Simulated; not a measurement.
# I(V) of Al(100) + 1 ML H (top) / vacuum / Al(100), part 2 of 2

Aim: the current through Al(100) + 1 ML H (top) / vacuum / Al(100) against voltage, with the density solved under bias.

unnamed code; plane-wave DFT, PBE, PAW files; relaxation of a short slab with its outermost layers held (the session's first sound run).

So far. Step 2 (Relaxation of a short slab): The largest force component on a free atom ends at 0.011 eV/Å, under the tolerance of 0.03, after 6 steps.

**3. The bias sweep**

Bulk layers are now laid under and over the relaxed middle, so that the leads repeat exactly. The density is solved on a 7×7 mesh with one point along the slab's normal, since vacuum closes the cell; the transmission takes a finer 14×14 mesh, because tunnelling weighs small parts of the zone. The current is taken at 300 K, and the energy step of 0.036 eV resolves that Fermi function; the density is filled with the wider smearing of 0.1 eV, which the coarser mesh needs. The outer part of each lead acts as a reservoir. Both signs of the bias are run because the two electrodes differ.

This step: plane-wave DFT, PBE, PAW files; density and current solved under bias between two reservoirs (Landauer), middle relaxed in a short slab, bulk layers laid on.

System of this step: Al(100) + 1 ML H (top) / vacuum / Al(100). The cell holds 26 atoms: 25 Al and 1 H. Its edges and angles: a = 2.862 Å, b = 2.862 Å, c = 66.204 Å, α = 90.0°, β = 90.0°, γ = 90.0°. It derives from Al. Regions: left lead, 14 atoms (13 Al and 1 H); right lead, 12 atoms (12 Al). Vacuum lies along c.

input.yaml reads:

```yaml
crystal:
  lattice:
    - [2.862347037, 0.0, 0.0]
    - [0.0, 2.862347037, 0.0]
    - [0.0, 0.0, 66.204029236]
  atoms:
    - { symbol: Al, position: [0.0, 0.0, 0.1057337458] }
    - { symbol: Al, position: [0.5, 0.5, 0.1363056766] }
    - { symbol: Al, position: [0.0, 0.0, 0.1668776074] }
    - { symbol: Al, position: [0.5, 0.5, 0.1974495382] }
    - { symbol: Al, position: [0.0, 0.0, 0.228021469] }
    - { symbol: Al, position: [0.5, 0.5, 0.2585933998] }
    - { symbol: Al, position: [0.0, 0.0, 0.2891653306] }
    - { symbol: Al, position: [0.5, 0.5, 0.3197372614] }
    - { symbol: Al, position: [0.0, 0.0, 0.3503091922] }
    - { symbol: Al, position: [0.5, 0.5, 0.380881123] }
    - { symbol: Al, position: [0.0, 0.0, 0.4114530538] }
    - { symbol: Al, position: [0.5, 0.5, 0.4416398521] }
    - { symbol: Al, position: [0.0, 0.0, 0.4694925904] }
    - { symbol: H, position: [0.0, 0.0, 0.4936410961] }
    - { symbol: Al, position: [0.0, 0.0, 0.5566192659] }
    - { symbol: Al, position: [0.5, 0.5, 0.5885469462] }
    - { symbol: Al, position: [0.0, 0.0, 0.619118877] }
    - { symbol: Al, position: [0.5, 0.5, 0.6496908078] }
    - { symbol: Al, position: [0.0, 0.0, 0.6802627386] }
    - { symbol: Al, position: [0.5, 0.5, 0.7108346694] }
    - { symbol: Al, position: [0.0, 0.0, 0.7414066002] }
    - { symbol: Al, position: [0.5, 0.5, 0.771978531] }
    - { symbol: Al, position: [0.0, 0.0, 0.8025504618] }
    - { symbol: Al, position: [0.5, 0.5, 0.8331223926] }
    - { symbol: Al, position: [0.0, 0.0, 0.8636943234] }
    - { symbol: Al, position: [0.5, 0.5, 0.8942662542] }
kpoints:
  mp_grid: { grid: [7, 7, 1] }
hamiltonian:
  xc: pbe
scf:
  occupations: { method: fermi_dirac, width: 0.1 }
  max_iter: 80
output:
  current_voltage:
    leads: [[4, 6], [20, 22]]
    bias: [0.5, -0.5, 1.0, -1.0]
    kmesh: [14, 14]
    de: 0.036
    electrode_ends: [13, 14]
  write_potential: true
  write_density: true
  volumetric_format: npy
  elf: true
```

Launch:

```
$ dft run input.yaml --threads 8 --pin off --max-ram 14336MiB --backend cpu --events-out ev --progress --plain --runs-dir out
```

Numbers of over 12 decimals in the logs are rounded to 6 here.

What it wrote:

```text
[...]
Crystal: 26 atoms, lattice volume = 542.412 Å³
Basis set: ecut = 420 eV, 10633 PW (Γ)
Bands: 64, of which v1, the nominal top of the filled ones, is band 38 counted from 1 (37 counted from 0)
Symmetry: 8 space group operations
[...]
k-points: 10 of 49
[...]
SCF iter   1: F=—  HF=-13452.751436 eV  |F-HF|=—  |Δ(HF+E_count)|=         —  Δρ=8.75e-3  dr2=3.10e2  ethr=1.77e-3  ⟨swp⟩=13.5  Hψ=4598  notcnv=0  defer=21
[...]
SCF iter   8: F=-13451.787477 eV  HF=-13451.787477 eV  |F-HF|=1.45e-8  |Δ(HF+E_count)|=   3.02e-9  Δρ=6.44e-7  dr2=1.76e-8  ethr=1.32e-10  ⟨swp⟩=58.5  Hψ=4270  notcnv=0
the search or the solves at the SCF's close seem to have found levels that the self-consistency loop had missed (the run counts 2). By its estimate they hold under 1e-12 electrons; where the run keeps them, the occupations were computed again with them
SCF 1 converged in 8 iterations: F = -13451.787477 eV  dr2 = 1.76e-8
[...]
bias +0 V, iteration  1: dr2 1.39e-1 eV, mean Fermi level 5.0810 eV
bias +0 V, iteration  2: dr2 2.79e-3 eV, mean Fermi level 5.0757 eV
bias +0 V, iteration  3: dr2 8.38e-5 eV, mean Fermi level 5.0758 eV
bias +0 V, iteration  4: dr2 3.79e-6 eV, mean Fermi level 5.0754 eV
bias +0 V, iteration  5: dr2 5.09e-7 eV, mean Fermi level 5.0753 eV
bias +0 V, iteration  6: dr2 1.26e-8 eV, mean Fermi level 5.0753 eV
bias +0.5 V, iteration  1: dr2 9.22e1 eV, mean Fermi level 5.0587 eV
bias +0.5 V, iteration  2: dr2 4.70e0 eV, mean Fermi level 5.0671 eV
bias +0.5 V, iteration  3: dr2 6.38e-3 eV, mean Fermi level 5.0684 eV
bias +0.5 V, iteration  4: dr2 2.79e-4 eV, mean Fermi level 5.0686 eV
bias +0.5 V, iteration  5: dr2 3.59e-5 eV, mean Fermi level 5.0688 eV
bias +0.5 V, iteration  6: dr2 2.66e-6 eV, mean Fermi level 5.0689 eV
bias +0.5 V, iteration  7: dr2 3.46e-7 eV, mean Fermi level 5.0689 eV
bias +0.5 V, iteration  8: dr2 4.17e-8 eV, mean Fermi level 5.0690 eV
bias -0.5 V, iteration  1: dr2 2.18e-3 eV, mean Fermi level 5.0804 eV
bias -0.5 V, iteration  2: dr2 5.83e-5 eV, mean Fermi level 5.0816 eV
bias -0.5 V, iteration  3: dr2 4.50e-6 eV, mean Fermi level 5.0816 eV
bias -0.5 V, iteration  4: dr2 2.96e-7 eV, mean Fermi level 5.0817 eV
bias -0.5 V, iteration  5: dr2 1.91e-8 eV, mean Fermi level 5.0817 eV
bias +1 V, iteration  1: dr2 1.23e-2 eV, mean Fermi level 5.0600 eV
bias +1 V, iteration  2: dr2 1.24e-3 eV, mean Fermi level 5.0622 eV
bias +1 V, iteration  3: dr2 6.32e-5 eV, mean Fermi level 5.0630 eV
bias +1 V, iteration  4: dr2 1.17e-6 eV, mean Fermi level 5.0633 eV
bias +1 V, iteration  5: dr2 1.93e-7 eV, mean Fermi level 5.0632 eV
bias +1 V, iteration  6: dr2 3.35e-8 eV, mean Fermi level 5.0632 eV
bias -1 V, iteration  1: dr2 1.29e-2 eV, mean Fermi level 5.0847 eV
bias -1 V, iteration  2: dr2 7.82e-4 eV, mean Fermi level 5.0883 eV
bias -1 V, iteration  3: dr2 4.81e-5 eV, mean Fermi level 5.0890 eV
bias -1 V, iteration  4: dr2 2.84e-6 eV, mean Fermi level 5.0893 eV
bias -1 V, iteration  5: dr2 1.74e-7 eV, mean Fermi level 5.0893 eV
bias -1 V, iteration  6: dr2 3.13e-8 eV, mean Fermi level 5.0894 eV
transmission: 134 of 1296 steps passed
transmission: 262 of 1296 steps passed
[...]
transmission: 1296 of 1296 steps passed
[...]
SCF converged after 8 iterations
Free energy (F): -13451.787477 eV
[...]
Internal energy: -13451.496097 eV  (E = F + TS)
E sigma→0 (E₀):  -13451.641787 eV
Entropy (-TS):   -0.291379 eV (-11.207 meV/atom)
Fermi energy:    5.084449 eV
[...]
--- Band table (eV; the first three rows and the last of 10) ---
  k-point 0: bands = [... 34 lower, 8.2748, 8.7846, 9.0868, 9.6859, 9.9214, 10.3257, 10.3320, 10.4349, ... 22 higher]
  k-point 1: bands = [... 34 lower, 6.8049, 6.8841, 7.0462, 7.1194, 7.2792, 7.5089, 7.5130, 7.7415, ... 22 higher]
  k-point 2: bands = [... 34 lower, 3.9451, 4.0625, 4.3297, 4.5851, 4.9126, 5.1614, 5.5116, 5.5891, ... 22 higher]
  k-point 9: bands = [... 34 lower, 4.2331, 4.2820, 4.4021, 4.5357, 4.5530, 4.9273, 4.9549, 4.9693, ... 22 higher]
--- Current–voltage curve ---
  leads      : [4, 6] from 7.00 to 27.24 and [20, 22] from 38.96 to 59.20 Å, reservoirs outside 19.88 and 46.32
  electrodes : end at 32.68 and 36.85 Å
  density    : 113 bands, filled at a thermal energy of 1.000e-1 eV; current at 300 K
  bias (V)   current (A)   every other point   every other energy   edges, levels   drop (V)   electrons moved   misfit (meV)   iterations
        +0      0.0000e0            0.0000e0             0.0000e0        0.0000e0     +0.000            0.00e0           24.0   6
      +0.5     6.9331e-7           7.7376e-7            6.9221e-7      4.9132e-10     +0.491           8.22e-3           25.1   8
      -0.5    -4.9623e-7          -4.7515e-7           -4.9622e-7      1.7575e-11     -0.493          -8.34e-3           24.5   5
        +1     1.4563e-6           1.7058e-6            1.4556e-6      3.4902e-10     +0.981           1.64e-2           25.5   6
        -1    -7.7202e-7          -7.4134e-7           -7.7203e-7      9.5079e-11     -0.988          -1.67e-2           25.2   6
  At 0 V the conductance is 1.0957e-6 S, 1.3373e13 S/m².
```

Wall time 9.5 min (8 threads of AMD EPYC 7571, shared host); peak memory 2.7 GiB; 61 min of CPU time.

Numbers from this step:

| Property | Result |
| --- | --- |
| free energy | -13451.7875 eV |
| energy at zero smearing | -13451.6418 eV |
| Fermi energy | 5.084 eV |
| conductance at 0 V | 1.34e13 S/m² |
| conductance at 0 V per cell | 0.01414 G₀ |
| current at 0.5 V | 6.93e-7 A |
| voltage drop at 0.5 V | 0.4910 V |
| current at -0.5 V | -4.96e-7 A |
| voltage drop at -0.5 V | -0.4934 V |
| current at 1 V | 1.46e-6 A |
| voltage drop at 1 V | 0.9812 V |
| current at -1 V | -7.72e-7 A |
| voltage drop at -1 V | -0.9876 V |
| cell area | 8.193 Å² |
| I/V at the lowest positive bias, per cell | 0.01790 G₀ |

Cell area 8.193 Å². Current through one cell, I against bias:

| bias (V) | current through one cell, I (μA) |
| --- | --- |
| -1.000 | -0.772 |
| -0.500 | -0.496 |
| 0.000 | 0 |
| 0.500 | 0.693 |
| 1.000 | 1.46 |

Curves for up to five of the biases; the window between the two Fermi levels is ±V/2. The transmission per spin, zone mean by energy, zero at the mean Fermi level; read off at these points:

| energy (eV) | 0 V | 0.5 V | -0.5 V | 1 V | -1 V |
| --- | --- | --- | --- | --- | --- |
| -0.792 | - | - | - | 0.00625 | 0.00321 |
| -0.720 | - | - | - | 0.0127 | 0.00360 |
| -0.648 | - | - | - | 0.00939 | 0.00426 |
| -0.540 | - | 0.0110 | 0.00699 | 0.00883 | 0.00505 |
| -0.468 | - | 0.0246 | 0.00749 | 0.00936 | 0.00539 |
| -0.396 | - | 0.0126 | 0.00865 | 0.0106 | 0.00601 |
| -0.324 | - | 0.0124 | 0.0112 | 0.0161 | 0.00667 |
| -0.252 | 0.0120 | 0.0131 | 0.0121 | 0.0211 | 0.00766 |
| -0.216 | 0.0155 | 0.0134 | 0.0118 | 0.0155 | 0.00802 |
| -0.144 | 0.0119 | 0.0140 | 0.0119 | 0.0165 | 0.00873 |
| -0.072 | 0.0127 | 0.0172 | 0.0122 | 0.0209 | 0.00964 |
| 0.000 | 0.0141 | 0.0151 | 0.0133 | 0.0285 | 0.0108 |
| 0.072 | 0.0159 | 0.0146 | 0.0126 | 0.0172 | 0.0114 |
| 0.144 | 0.0174 | 0.0228 | 0.0134 | 0.0166 | 0.0119 |
| 0.216 | 0.0194 | 0.0277 | 0.0139 | 0.0206 | 0.0118 |
| 0.252 | 0.0185 | 0.0255 | 0.0148 | 0.0271 | 0.0120 |
| 0.324 | - | 0.0214 | 0.0158 | 0.0190 | 0.0123 |
| 0.396 | - | 0.0227 | 0.0171 | 0.0191 | 0.0130 |
| 0.468 | - | 0.0316 | 0.0180 | 0.0206 | 0.0134 |
| 0.540 | - | 0.0259 | 0.0188 | 0.0248 | 0.0149 |
| 0.648 | - | - | - | 0.0332 | 0.0162 |
| 0.720 | - | - | - | 0.0289 | 0.0171 |
| 0.792 | - | - | - | 0.0292 | 0.0182 |

The open channels of the leads at 0 V, zone mean by energy, zero at the Fermi level:

| energy (eV) | channels left | channels right |
| --- | --- | --- |
| -0.288 | 1.62 | 1.62 |
| -0.252 | 1.62 | 1.54 |
| -0.216 | 1.56 | 1.56 |
| -0.180 | 1.56 | 1.60 |
| -0.144 | 1.60 | 1.60 |
| -0.108 | 1.60 | 1.62 |
| -0.072 | 1.66 | 1.66 |
| -0.036 | 1.64 | 1.66 |
| 0.000 | 1.70 | 1.62 |
| 0.036 | 1.62 | 1.62 |
| 0.072 | 1.62 | 1.62 |
| 0.108 | 1.62 | 1.70 |
| 0.144 | 1.68 | 1.68 |
| 0.180 | 1.68 | 1.67 |
| 0.216 | 1.67 | 1.63 |
| 0.252 | 1.63 | 1.63 |
| 0.288 | 1.63 | 1.63 |

Hartree potential energy less that at 0 V, planar mean against z:

| z (Å) | 0.5 V (eV) | -0.5 V (eV) | 1 V (eV) | -1 V (eV) |
| --- | --- | --- | --- | --- |
| 0.0 | -0.0131 | 0.00361 | -0.0294 | -8.8e-4 |
| 2.5 | 0.106 | -0.115 | 0.213 | -0.243 |
| 5.0 | 0.219 | -0.220 | 0.439 | -0.454 |
| 7.5 | 0.243 | -0.240 | 0.486 | -0.477 |
| 10.0 | 0.242 | -0.243 | 0.485 | -0.482 |
| 12.5 | 0.242 | -0.246 | 0.485 | -0.491 |
| 15.0 | 0.241 | -0.242 | 0.482 | -0.482 |
| 17.5 | 0.240 | -0.235 | 0.481 | -0.469 |
| 20.0 | 0.241 | -0.239 | 0.483 | -0.476 |
| 22.5 | 0.241 | -0.242 | 0.483 | -0.483 |
| 25.0 | 0.241 | -0.242 | 0.482 | -0.483 |
| 27.5 | 0.241 | -0.242 | 0.483 | -0.483 |
| 30.0 | 0.237 | -0.238 | 0.474 | -0.474 |
| 32.5 | 0.193 | -0.194 | 0.386 | -0.385 |
| 35.0 | -0.153 | 0.161 | -0.305 | 0.330 |
| 37.5 | -0.253 | 0.254 | -0.504 | 0.510 |
| 40.0 | -0.252 | 0.255 | -0.502 | 0.511 |
| 42.5 | -0.253 | 0.255 | -0.505 | 0.511 |
| 45.0 | -0.252 | 0.255 | -0.502 | 0.512 |
| 47.5 | -0.246 | 0.255 | -0.493 | 0.512 |
| 50.0 | -0.253 | 0.256 | -0.505 | 0.512 |
| 52.5 | -0.258 | 0.256 | -0.515 | 0.514 |
| 55.0 | -0.257 | 0.256 | -0.515 | 0.514 |
| 57.5 | -0.256 | 0.256 | -0.510 | 0.514 |
| 60.0 | -0.256 | 0.257 | -0.512 | 0.515 |
| 62.5 | -0.186 | 0.179 | -0.382 | 0.357 |
| 65.0 | -0.0705 | 0.0609 | -0.146 | 0.116 |

ELF in the ca plane at fractional y = 0.000, with atoms of Al and H within 0.2 Å of it. It is the smooth field of the valence electrons, not physical close to the nuclei.

Values in units of 1e-1, 5 rows by 16 columns, each cell a mean:
```
 4.4  3.1  4.5  1.3  4.4  3.3  4.3  1.1  9.2  9.9  2.2  4.1  6.0  2.1  4.3  3.1
 5.9  5.2  5.8  5.7  6.0  5.0  6.4  5.4  5.4  5.3  0.4  2.9  7.6  6.7  5.5  5.2
 5.9  6.0  5.9  6.1  5.9  5.6  6.6  6.2  2.0  0.7  0.1  2.3  7.1  7.0  5.8  6.1
 5.7  4.5  5.5  4.3  5.8  4.4  6.0  3.9  7.4  8.1  1.0  3.4  7.5  5.3  5.2  4.5
 3.8  2.7  4.0  1.2  3.7  2.9  3.6  1.2  9.4 10.0  2.5  4.3  5.4  2.3  3.8  2.7
```
Columns run along c (16.0 Å, from fractional 0.36 to 0.60 of the cell), rows up along a (2.9 Å). Atoms in or near the plane, at fractional coordinates: Al at (0.41, 0.00), Al at (0.47, 0.00), H at (0.49, 0.00), Al at (0.56, 0.00).

Valence density in the ca plane at fractional y = 0.000, with atoms of Al and H within 0.2 Å of it. It is the smooth field of the valence electrons, not physical close to the nuclei.

Values in units of 1e-1 e/Å³, 5 rows by 16 columns, each cell a mean:
```
1.8 1.3 1.8 1.1 1.8 1.4 1.9 1.1 4.8 3.5 0.2 0.3 1.3 1.2 1.6 1.3
2.0 1.8 1.9 2.1 2.0 1.8 2.2 1.9 1.4 0.6 0.1 0.3 1.4 2.1 1.8 1.8
1.9 2.0 1.9 2.0 1.9 2.0 2.2 1.9 0.8 0.3 0.1 0.2 1.3 2.0 1.8 2.0
2.0 1.6 1.9 1.9 2.0 1.7 2.2 1.7 2.2 1.1 0.1 0.3 1.5 1.9 1.7 1.6
1.7 1.3 1.7 0.9 1.7 1.4 1.8 0.9 6.4 5.3 0.2 0.4 1.2 1.0 1.6 1.2
```
Columns run along c (16.0 Å, from fractional 0.36 to 0.60 of the cell), rows up along a (2.9 Å). Atoms in or near the plane, at fractional coordinates: Al at (0.41, 0.00), Al at (0.47, 0.00), H at (0.49, 0.00), Al at (0.56, 0.00).

Electrostatic potential energy in the ca plane at fractional y = 0.000, with atoms of Al and H within 0.2 Å of it. With pseudopotentials it is smooth inside the atoms' cores, unlike the true potential.

Ten even steps from '0' (-13 eV) to '9' (10 eV), each cell a mean:
```
04788872033037888511421412899999850241068888
26788875100157888730003788999999873000378888
67877887544678777765346899999999986445688778
78877788777788777887678999999999988777888777
78877787766778777776567899999999987666788777
47888876311367887752125889999999875212578888
05788873011047888620202655899999861010168888
03788872155037888502530300799999850353058888
```
Columns run along c (16.0 Å, from fractional 0.36 to 0.60 of the cell; values clipped at the 3rd and 97th percentile), rows up along a (2.9 Å). Atoms in or near the plane, at fractional coordinates: Al at (0.41, 0.00), Al at (0.47, 0.00), H at (0.49, 0.00), Al at (0.56, 0.00).

The biased cycles converged, and the potential of a lead differs from one period to the next by at most 26 meV, within some hundredths of an eV as wanted.

By hand: at 1 V the transmission averages 0.0187 per spin between −V/2 and V/2, so I ≈ G0 T V = 7.748×10⁻⁵ S × 0.0187 × 1 V = 1.5e-6 A, against 1.5e-6 A from the program's sum.

**4. Differences of the sweep**

This step: plane-wave DFT, PBE, PAW files; density and current solved under bias between two reservoirs (Landauer), differences of the sweep.

dI/dV by differences against bias:

| bias (V) | dI/dV by differences (G0 a cell) |
| --- | --- |
| -0.750 | 0.00712 |
| -0.250 | 0.0128 |
| 0.250 | 0.0179 |
| 0.750 | 0.0197 |

Rectification, by row:

| \|V\| (V) | I(+V) / \|I(-V)\| |
| --- | --- |
| 0.5 | 1.397 |
| 1 | 1.886 |

**5. Outcome**

```yaml
conductance_at_0_v: 1.3e13 S/m²
current_density_at_minus_1_v: -9.42e12 A/m²
current_density_at_minus_0p5_v: -6.06e12 A/m²
current_density_at_0p5_v: 8.46e12 A/m²
current_density_at_1_v: 1.78e13 A/m²
voltage_drop_at_1_v: 0.981 V
```

What this shows: The junction passes 1.8e13 A/m² at 1 V and has a conductance of 1.3e13 S/m² at 0 V. With 0.014 G0 per surface cell the junction is in the tunnelling regime. 98.1 % of the bias falls between the cuts in the two leads at 1 V, the rest at the reservoirs. From 0.5 to 1 V in size, I/V changes by a factor of 1.1 on the positive branch (near linear) and 0.78 on the negative one (sublinear). The conductance at 0 V is 0.79 times I/V at 0.5 V: the 0 V transmission averaged over ±0.25 eV is 0.015; the step from there to 0.018 is the change of the transmission under bias. At ±1 V the current is 1.9 times larger when the lower lead has the higher Fermi level, and the half mesh gives the same sense (2.3). On every other k-point the current differs by up to 17 % (at 1 V), so the mesh isn't converged. After relaxation the H layer stands 1.6 Å over the lower face and 4.2 Å under the upper one. A full monolayer in a 1×1 cell is an idealisation; many of these adsorbates order at lower coverage.

[Logs are printed without paths, hosts, clocks, repeated set-up lines and the standing remarks that a program may print on its own settings, such as how far it seeks lower states.]

[Hosts, paths, dates, database ids (printed as entryN), source tags and the programs' standing remarks are cut or masked in the printed files.]
